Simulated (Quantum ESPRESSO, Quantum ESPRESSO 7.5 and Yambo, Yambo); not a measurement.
## ZrS2 (1T monolayer): G0W0 with Yambo, start to end

Aim: the G0W0 gap of ZrS2 (1T monolayer) on PBE, step by step.

Method: PBE and many-body steps on it, plane waves, in Quantum ESPRESSO 7.5 and Yambo 5.3.0.

**1. The starting structure**

The cell holds 3 atoms: 1 Zr and 2 S. Cell: a = 3.686 Å, b = 3.686 Å, c = 16.000 Å, α = 90.0°, β = 90.0°, γ = 120.0°. Vacuum lies along c.

The structure was relaxed with PBE. The runs that relaxed it are not among those shown.

**2. Ground state**

This step: Quantum ESPRESSO 7.5; DFT, PBE, plane waves, norm-conserving pseudopotentials.

The ground-state density comes first.

pw.in reads:

```
&control
  calculation = 'scf'
  prefix = 'x'
  outdir = 'o'
  pseudo_dir = 'pseudo'
/
&system
  ibrav = 0
  nat = 3
  ntyp = 2
  ecutwfc = 58.0
  nbnd = 17
  force_symmorphic = .true.
/
&electrons
  conv_thr = 1e-10
  electron_maxstep = 80
  mixing_beta = 0.5
/
ATOMIC_SPECIES
  Zr 91.224 Zr.upf
  S 32.06 S.upf
CELL_PARAMETERS angstrom
  3.6856801499 0.0000000000 0.0000000000
  -1.8428400750 3.1918926401 0.0000000000
  0.0000000000 0.0000000000 16.0000000000
ATOMIC_POSITIONS crystal
  Zr 0.0000000000 0.0000000000 0.5000000000
  S 0.3333333333 0.6666666667 0.5905314995
  S 0.6666666667 0.3333333333 0.4094685005
K_POINTS automatic
  9 9 1 0 0 0
```

Launch:

```bash
$ OMP_NUM_THREADS=1 mpirun -n 4 pw.x -nk 4 -in pw.in > pw.out
```

The log of the run:

```text
Program PWSCF v.7.5 starts

     This program is part of the open-source Quantum ESPRESSO suite
     for quantum simulation of materials; please cite
         "P. Giannozzi et al., J. Phys.:Condens. Matter 21 395502 (2009);
         "P. Giannozzi et al., J. Phys.:Condens. Matter 29 465901 (2017);
         "P. Giannozzi et al., J. Chem. Phys. 152 154105 (2020);
     in publications or presentations arising from this work. More details at
     Message from routine setup:
     using ibrav=0 with symmetry is DISCOURAGED, use correct ibrav instead

     G-vector sticks info

     bravais-lattice index     =            0
     lattice parameter (alat)  =       6.9649  a.u.
     unit-cell volume          =    1270.2304 (a.u.)^3
     number of atoms/cell      =            3
     number of atomic types    =            2
     number of electrons       =        24.00
     number of Kohn-Sham states=           17
     kinetic-energy cutoff     =      58.0000  Ry
     charge density cutoff     =     232.0000  Ry
     scf convergence threshold =      1.0E-10
     mixing beta               =       0.5000
     number of iterations used =            8  plain     mixing
     Exchange-correlation= PBE
                           (   1   4   3   4   0   0   0)

     celldm(1)=   6.964926  celldm(2)=   0.000000  celldm(3)=   0.000000
     celldm(4)=   0.000000  celldm(5)=   0.000000  celldm(6)=   0.000000

     crystal axes: (cart. coord. in units of alat)
               a(1) = (   1.000000   0.000000   0.000000 )
               a(2) = (  -0.500000   0.866025   0.000000 )
               a(3) = (   0.000000   0.000000   4.341125 )

     reciprocal axes: (cart. coord. in units 2 pi/alat)
               b(1) = (  1.000000  0.577350 -0.000000 )
               b(2) = (  0.000000  1.154701  0.000000 )
               b(3) = (  0.000000 -0.000000  0.230355 )
     Pseudo is Norm-conserving + core correction, Zval = 12.0
     Generated using ONCVPSP code by D. R. Hamann
     Using radial grid of 1622 points,  6 beta functions with:
     Pseudo is Norm-conserving + core correction, Zval =  6.0
     Generated using ONCVPSP code by D. R. Hamann
     Using radial grid of 1146 points,  6 beta functions with:
     Zr               12.00    91.22400     Zr( 1.00)
     S                 6.00    32.06000     S ( 1.00)

     12 Sym. Ops., with inversion, found

   Cartesian axes

     site n.     atom                  positions (alat units)
         1        Zr     tau(   1) = (   0.0000000   0.0000000   2.1705627  )
         2        S      tau(   2) = (  -0.0000000   0.5773503   2.5635713  )
         3        S      tau(   3) = (   0.5000000   0.2886751   1.7775541  )

     number of k points=    12
                       cart. coord. in units 2pi/alat
        k(    1) = (   0.0000000   0.0000000   0.0000000), wk =   0.0246914
        k(    2) = (   0.0000000   0.1283001   0.0000000), wk =   0.1481481
        k(    3) = (   0.0000000   0.2566001   0.0000000), wk =   0.1481481
        k(    4) = (   0.0000000   0.3849002   0.0000000), wk =   0.1481481
        k(    5) = (   0.0000000   0.5132002   0.0000000), wk =   0.1481481
        k(    6) = (   0.1111111   0.1924501   0.0000000), wk =   0.1481481
        k(    7) = (   0.1111111   0.3207501   0.0000000), wk =   0.2962963
        k(    8) = (   0.1111111   0.4490502   0.0000000), wk =   0.2962963
        k(    9) = (   0.1111111   0.5773503   0.0000000), wk =   0.1481481
        k(   10) = (   0.2222222   0.3849002   0.0000000), wk =   0.1481481
        k(   11) = (   0.2222222   0.5132002   0.0000000), wk =   0.2962963
        k(   12) = (   0.3333333   0.5773503   0.0000000), wk =   0.0493827

     Dense  grid:    75723 G-vectors     FFT dimensions: (  36,  36, 150)

     Initial potential from superposition of free atoms

     starting charge      23.9976, renormalised to      24.0000
     Starting wfcs are   18 randomized atomic wfcs

     per-process dynamical memory:    58.6 Mb

     Self-consistent Calculation

     iteration #  1     ecut=    58.00 Ry     beta= 0.50

     Threshold (ethr) on eigenvalues was too large:
     Diagonalizing with lowered threshold

     total energy              =    -145.67518438 Ry
     estimated scf accuracy    <       0.21159390 Ry

     iteration #  2     ecut=    58.00 Ry     beta= 0.50

     total energy              =    -145.70295536 Ry
     estimated scf accuracy    <       0.10424334 Ry

     iteration #  3     ecut=    58.00 Ry     beta= 0.50

     total energy              =    -145.72939672 Ry
     estimated scf accuracy    <       0.02064727 Ry

     iteration #  4     ecut=    58.00 Ry     beta= 0.50

     total energy              =    -145.73175540 Ry
     estimated scf accuracy    <       0.00117161 Ry

     iteration #  5     ecut=    58.00 Ry     beta= 0.50

     total energy              =    -145.73193297 Ry
     estimated scf accuracy    <       0.00039740 Ry

     iteration #  6     ecut=    58.00 Ry     beta= 0.50

     total energy              =    -145.73197686 Ry
     estimated scf accuracy    <       0.00001363 Ry

     iteration #  7     ecut=    58.00 Ry     beta= 0.50

     total energy              =    -145.73198287 Ry
     estimated scf accuracy    <       0.00000486 Ry

     iteration #  8     ecut=    58.00 Ry     beta= 0.50

     total energy              =    -145.73198340 Ry
     estimated scf accuracy    <       0.00000070 Ry

     iteration #  9     ecut=    58.00 Ry     beta= 0.50

     total energy              =    -145.73198349 Ry
     estimated scf accuracy    <       0.00000003 Ry

     iteration # 10     ecut=    58.00 Ry     beta= 0.50

     total energy              =    -145.73198350 Ry
     estimated scf accuracy    <       0.00000001 Ry

     iteration # 11     ecut=    58.00 Ry     beta= 0.50

     total energy              =    -145.73198350 Ry
     estimated scf accuracy    <          1.2E-09 Ry

     iteration # 12     ecut=    58.00 Ry     beta= 0.50

     End of self-consistent calculation

          k = 0.0000 0.0000 0.0000 (  9571 PWs)   bands (ev):

   -50.5076 -28.5605 -28.4146 -28.4146 -13.9463 -12.8051  -5.2519  -4.2020
    -4.2020  -2.3845  -1.6019  -1.6019   0.0861   0.0861   1.0274   3.6215
     3.6215

          k = 0.0000 0.1283 0.0000 (  9531 PWs)   bands (ev):

   -50.5056 -28.5542 -28.4441 -28.4209 -13.8251 -12.8242  -5.1011  -4.4256
    -4.1287  -2.3467  -2.1281  -1.9179   0.1636   0.4783   1.1969   3.1044
     3.5457

          k = 0.0000 0.2566 0.0000 (  9517 PWs)   bands (ev):

   -50.5004 -28.5391 -28.5171 -28.4370 -13.5113 -12.8655  -4.8363  -4.6083
    -3.9797  -3.5540  -2.3624  -1.9676  -0.0016   1.1030   1.5520   2.8752
     3.5141

          k = 0.0000 0.3849 0.0000 (  9476 PWs)   bands (ev):

     [... further k-points ...]

     highest occupied, lowest unoccupied level (ev):    -1.6019   -0.3848

!    total energy              =    -145.73198350 Ry
     estimated scf accuracy    <          6.9E-11 Ry

     The total energy is the sum of the following terms:
     one-electron contribution =    -510.51896499 Ry
     hartree contribution      =     256.03965279 Ry
     xc contribution           =     -32.71153340 Ry
     ewald contribution        =     141.45886209 Ry

     convergence has been achieved in  12 iterations

     XML data file, charge density, pseudopotentials, collected wavefunctions

=------------------------------------------------------------------------------=
   JOB DONE.
=------------------------------------------------------------------------------=
```

Elapsed: 17 s, on 4 MPI ranks of Intel Xeon Platinum 8375C at 2.90GHz (Ice Lake), shared host; peak memory 0.46 GiB; 66 s of CPU time.

This step gave:

```
total energy               : -1982.7846 eV
gap                        : 1.217 eV
k of the valence top       : 0, 0, 0
k of the conduction bottom : 0, 0.4444, 0
least direct gap           : 1.688 eV
```

The gap is indirect, with the least direct gap 0.47 eV higher.

**3. Bands along the symmetry lines**

The cheap functional maps the bands first; the places of the edges decide which points the dearer methods must see.

pw.in reads:

```
&control
  calculation = 'bands'
  prefix = 'x'
  outdir = 'o'
  pseudo_dir = 'pseudo'
/
&system
  ibrav = 0
  nat = 3
  ntyp = 2
  ecutwfc = 58.0
  nbnd = 18
  force_symmorphic = .true.
/
&electrons
  conv_thr = 1e-9
  electron_maxstep = 80
  diago_full_acc = .true.
  diago_thr_init = 5e-6
/
ATOMIC_SPECIES
  Zr 91.224 Zr.upf
  S 32.06 S.upf
CELL_PARAMETERS angstrom
  3.6856801499 0.0000000000 0.0000000000
  -1.8428400750 3.1918926401 0.0000000000
  0.0000000000 0.0000000000 16.0000000000
ATOMIC_POSITIONS crystal
  Zr 0.0000000000 0.0000000000 0.5000000000
  S 0.3333333333 0.6666666667 0.5905314995
  S 0.6666666667 0.3333333333 0.4094685005
K_POINTS crystal
  25
  0.00000000 0.00000000 0.00000000 1
  0.06250000 0.00000000 0.00000000 1
  0.12500000 0.00000000 0.00000000 1
  0.18750000 0.00000000 0.00000000 1
  0.25000000 0.00000000 0.00000000 1
  0.31250000 0.00000000 0.00000000 1
  0.37500000 0.00000000 0.00000000 1
  0.43750000 0.00000000 0.00000000 1
  0.50000000 0.00000000 0.00000000 1
  0.47916667 0.04166667 0.00000000 1
  0.45833333 0.08333333 0.00000000 1
  0.43750000 0.12500000 0.00000000 1
  0.41666666 0.16666666 0.00000000 1
  0.39583333 0.20833333 0.00000000 1
  0.37500000 0.25000000 0.00000000 1
  0.35416666 0.29166666 0.00000000 1
  0.33333333 0.33333333 0.00000000 1
  0.29166666 0.29166666 0.00000000 1
  0.25000000 0.25000000 0.00000000 1
  0.20833333 0.20833333 0.00000000 1
  0.16666666 0.16666666 0.00000000 1
  0.12500000 0.12500000 0.00000000 1
  0.08333333 0.08333333 0.00000000 1
  0.04166667 0.04166667 0.00000000 1
  0.00000000 0.00000000 0.00000000 1
```

The log of the run:

```text
[banner, memory and clock lines left out]
Program PWSCF v.7.5 starts

     Atomic positions and unit cell read from directory:
     o/x.save/

     Message from routine setup:
     using ibrav=0 with symmetry is DISCOURAGED, use correct ibrav instead

     G-vector sticks info

     bravais-lattice index     =            0
     lattice parameter (alat)  =       6.9649  a.u.
     unit-cell volume          =    1270.2304 (a.u.)^3
     number of atoms/cell      =            3
     number of atomic types    =            2
     number of electrons       =        24.00
     number of Kohn-Sham states=           18
     kinetic-energy cutoff     =      58.0000  Ry
     charge density cutoff     =     232.0000  Ry
     Exchange-correlation= PBE
                           (   1   4   3   4   0   0   0)

     celldm(1)=   6.964926  celldm(2)=   0.000000  celldm(3)=   0.000000
     celldm(4)=   0.000000  celldm(5)=   0.000000  celldm(6)=   0.000000

     crystal axes: (cart. coord. in units of alat)
               a(1) = (   1.000000   0.000000   0.000000 )
               a(2) = (  -0.500000   0.866025   0.000000 )
               a(3) = (   0.000000   0.000000   4.341125 )

     reciprocal axes: (cart. coord. in units 2 pi/alat)
               b(1) = (  1.000000  0.577350 -0.000000 )
               b(2) = (  0.000000  1.154701  0.000000 )
               b(3) = (  0.000000 -0.000000  0.230355 )
     Pseudo is Norm-conserving + core correction, Zval = 12.0
     Generated using ONCVPSP code by D. R. Hamann
     Using radial grid of 1622 points,  6 beta functions with:
     Pseudo is Norm-conserving + core correction, Zval =  6.0
     Generated using ONCVPSP code by D. R. Hamann
     Using radial grid of 1146 points,  6 beta functions with:
     Zr               12.00    91.22400     Zr( 1.00)
     S                 6.00    32.06000     S ( 1.00)

     12 Sym. Ops., with inversion, found

   Cartesian axes

     site n.     atom                  positions (alat units)
         1        Zr     tau(   1) = (   0.0000000   0.0000000   2.1705627  )
         2        S      tau(   2) = (  -0.0000000   0.5773503   2.5635713  )
         3        S      tau(   3) = (   0.5000000   0.2886751   1.7775541  )

     number of k points=    25
                       cart. coord. in units 2pi/alat
        k(    1) = (   0.0000000   0.0000000   0.0000000), wk =   0.0800000
        k(    2) = (   0.0625000   0.0360844   0.0000000), wk =   0.0800000
        k(    3) = (   0.1250000   0.0721688   0.0000000), wk =   0.0800000
[...]
[... 13 further rows ...]
        k(   24) = (   0.0416667   0.0721688   0.0000000), wk =   0.0800000
        k(   25) = (   0.0000000   0.0000000   0.0000000), wk =   0.0800000

     Dense  grid:    75723 G-vectors     FFT dimensions: (  36,  36, 150)

     The potential is recalculated from file :
     o/x.save/charge-density

     Starting wfcs are   18 randomized atomic wfcs

     Band Structure Calculation

     End of band structure calculation

          k = 0.0000 0.0000 0.0000 (  9571 PWs)   bands (ev):

   -50.5077 -28.5606 -28.4147 -28.4147 -13.9464 -12.8051  -5.2519  -4.2021
    -4.2021  -2.3846  -1.6019  -1.6019   0.0860   0.0860   1.0273   3.6214
     3.6214   3.9213

          k = 0.0625 0.0361 0.0000 (  9547 PWs)   bands (ev):

   -50.5071 -28.5585 -28.4243 -28.4168 -13.9072 -12.8114  -5.2030  -4.2866
[...]
3.5924   4.0373

          k = 0.1250 0.0722 0.0000 (  9535 PWs)   bands (ev):

[...]
3.5326   4.3400

[...]
k = 0.0417 0.0722 0.0000 (  9561 PWs)   bands (ev):

[...]
3.5713   4.0777

          k = 0.0000 0.0000 0.0000 (  9571 PWs)   bands (ev):

   -50.5077 -28.5606 -28.4147 -28.4147 -13.9464 -12.8051  -5.2519  -4.2021
    -4.2021  -2.3846  -1.6019  -1.6019   0.0860   0.0860   1.0273   3.6214
     3.6214   3.9213

     XML data file, pseudopotentials, collected wavefunctions
```

Run time: 11 s. Hardware: 4 MPI ranks; peak memory 0.36 GiB.

This step gave:

| Property | Result |
| --- | --- |
| gap | 1.195 eV |
| k of the valence top | 0, 0, 0 |
| k of the conduction bottom | 0.5, 0, 0 |
| least direct gap | 1.688 eV |

The gap is 1.195 eV, −0.022 eV from the run before at this level.

Electronic bands along the path, in eV, zero at the top of the highest filled band:

| point | band 9 | band 10 | band 11 | band 12 | band 13 | band 14 | band 15 | band 16 |
| --- | --- | --- | --- | --- | --- | --- | --- | --- |
| Γ | -2.60 | -0.78 | 0.00 | 0.00 | 1.69 | 1.69 | 2.63 | 5.22 |
| halfway | -2.35 | -2.19 | -0.84 | -0.41 | 1.54 | 2.83 | 3.24 | 4.57 |
| M | -2.36 | -2.17 | -1.11 | -0.93 | 1.20 | 3.36 | 3.64 | 5.57 |
| halfway | -2.15 | -2.06 | -1.74 | -1.18 | 1.86 | 3.30 | 3.36 | 5.07 |
| K | -3.04 | -1.76 | -1.76 | -1.51 | 2.38 | 3.16 | 3.16 | 5.30 |
| halfway | -2.60 | -1.91 | -1.48 | -0.45 | 2.12 | 2.39 | 3.51 | 4.58 |
| Γ | -2.60 | -0.78 | 0.00 | 0.00 | 1.69 | 1.69 | 2.63 | 5.22 |

**4. Empty states on the mesh, 6×6×1 mesh, 100 bands**

The sums over transitions need many empty states on a uniform mesh; this step solves for them.

pw.in reads:

```
&control
  calculation = 'nscf'
  prefix = 'x'
  outdir = 'o'
  pseudo_dir = 'pseudo'
/
&system
  ibrav = 0
  nat = 3
  ntyp = 2
  ecutwfc = 58.0
  nbnd = 100
  force_symmorphic = .true.
/
&electrons
  conv_thr = 1e-9
  electron_maxstep = 80
  diago_full_acc = .true.
  diago_thr_init = 5e-6
/
ATOMIC_SPECIES
  Zr 91.224 Zr.upf
  S 32.06 S.upf
CELL_PARAMETERS angstrom
  3.6856801499 0.0000000000 0.0000000000
  -1.8428400750 3.1918926401 0.0000000000
  0.0000000000 0.0000000000 16.0000000000
ATOMIC_POSITIONS crystal
  Zr 0.0000000000 0.0000000000 0.5000000000
  S 0.3333333333 0.6666666667 0.5905314995
  S 0.6666666667 0.3333333333 0.4094685005
K_POINTS automatic
  6 6 1 0 0 0
```

The log of the run:

```text
[banner, memory and clock lines left out]
Program PWSCF v.7.5 starts

     Atomic positions and unit cell read from directory:
     o/x.save/

     Message from routine setup:
     using ibrav=0 with symmetry is DISCOURAGED, use correct ibrav instead

     G-vector sticks info

     bravais-lattice index     =            0
     lattice parameter (alat)  =       6.9649  a.u.
     unit-cell volume          =    1270.2304 (a.u.)^3
     number of atoms/cell      =            3
     number of atomic types    =            2
     number of electrons       =        24.00
     number of Kohn-Sham states=          100
     kinetic-energy cutoff     =      58.0000  Ry
     charge density cutoff     =     232.0000  Ry
     Exchange-correlation= PBE
                           (   1   4   3   4   0   0   0)

     celldm(1)=   6.964926  celldm(2)=   0.000000  celldm(3)=   0.000000
     celldm(4)=   0.000000  celldm(5)=   0.000000  celldm(6)=   0.000000

     crystal axes: (cart. coord. in units of alat)
               a(1) = (   1.000000   0.000000   0.000000 )
               a(2) = (  -0.500000   0.866025   0.000000 )
               a(3) = (   0.000000   0.000000   4.341125 )

     reciprocal axes: (cart. coord. in units 2 pi/alat)
               b(1) = (  1.000000  0.577350 -0.000000 )
               b(2) = (  0.000000  1.154701  0.000000 )
               b(3) = (  0.000000 -0.000000  0.230355 )
     Pseudo is Norm-conserving + core correction, Zval = 12.0
     Generated using ONCVPSP code by D. R. Hamann
     Using radial grid of 1622 points,  6 beta functions with:
     Pseudo is Norm-conserving + core correction, Zval =  6.0
     Generated using ONCVPSP code by D. R. Hamann
     Using radial grid of 1146 points,  6 beta functions with:
     Zr               12.00    91.22400     Zr( 1.00)
     S                 6.00    32.06000     S ( 1.00)

     12 Sym. Ops., with inversion, found

   Cartesian axes

     site n.     atom                  positions (alat units)
         1        Zr     tau(   1) = (   0.0000000   0.0000000   2.1705627  )
         2        S      tau(   2) = (  -0.0000000   0.5773503   2.5635713  )
         3        S      tau(   3) = (   0.5000000   0.2886751   1.7775541  )

     number of k points=     7
                       cart. coord. in units 2pi/alat
        k(    1) = (   0.0000000   0.0000000   0.0000000), wk =   0.0555556
        k(    2) = (   0.0000000   0.1924501   0.0000000), wk =   0.3333333
        k(    3) = (   0.0000000   0.3849002   0.0000000), wk =   0.3333333
        k(    4) = (   0.0000000  -0.5773503   0.0000000), wk =   0.1666667
        k(    5) = (   0.1666667   0.2886751   0.0000000), wk =   0.3333333
        k(    6) = (   0.1666667   0.4811252   0.0000000), wk =   0.6666667
        k(    7) = (   0.3333333   0.5773503   0.0000000), wk =   0.1111111

     Dense  grid:    75723 G-vectors     FFT dimensions: (  36,  36, 150)

     The potential is recalculated from file :
     o/x.save/charge-density

     Starting wfcs are   18 randomized atomic wfcs +   82 random wfcs

     Band Structure Calculation

     End of band structure calculation

          k = 0.0000 0.0000 0.0000 (  9571 PWs)   bands (ev):

   -50.5077 -28.5606 -28.4147 -28.4147 -13.9464 -12.8051  -5.2519  -4.2021
    -4.2021  -2.3846  -1.6019  -1.6019   0.0860   0.0860   1.0273   3.6214
     3.6214   3.9213   4.5427   4.7502   5.1828   6.8080   7.4996   8.2222
[...]
31.5827  31.5858  32.7825  32.7826

          k = 0.0000 0.1925 0.0000 (  9527 PWs)   bands (ev):

[...]
31.7938  32.3469  32.8928  33.1720

          k = 0.0000 0.3849 0.0000 (  9476 PWs)   bands (ev):

[...]
28.7034  28.9845  29.3923  29.5359  29.9818  30.1853  30.5209  30.6498
    30.9569  31.0013  31.3001  31.3874  31.8331  31.9029  32.3902  32.5020
    32.6865  33.0697  33.3426  33.9020

          k = 0.0000-0.5774 0.0000 (  9422 PWs)   bands (ev):

     [... further k-points ...]

     highest occupied, lowest unoccupied level (ev):    -1.6019   -0.4066

     XML data file, pseudopotentials, collected wavefunctions
```

Run time: 18 s. Hardware: 4 MPI ranks; peak memory 0.62 GiB.

Numbers from this step:

| Quantity | Value |
| --- | --- |
| gap | 1.195 eV |
| k of the valence top | 0, 0, 0 |
| k of the conduction bottom | 0, -0.5, 0 |
| least direct gap | 1.688 eV |
| k points computed | 7 |
| lowest point of the top converged band, above the valence top | 34.38 eV |

On this mesh the gap is 1.195 eV.

[end of part 1 of 2]

[Paths, hosts, dates, memory and timing lines, banners, echoed tables and standing remarks are left out of the program output.]

[Logs are printed without paths, hosts, clocks, repeated set-up lines and the standing remarks that a program may print on its own settings, such as how far it seeks lower states.]

[Runs of the session that timed out or met a known fault of the program may be left out.]

[Hosts, paths, dates, database ids (printed as entryN), source tags and the programs' standing remarks are cut or masked in the printed files.]
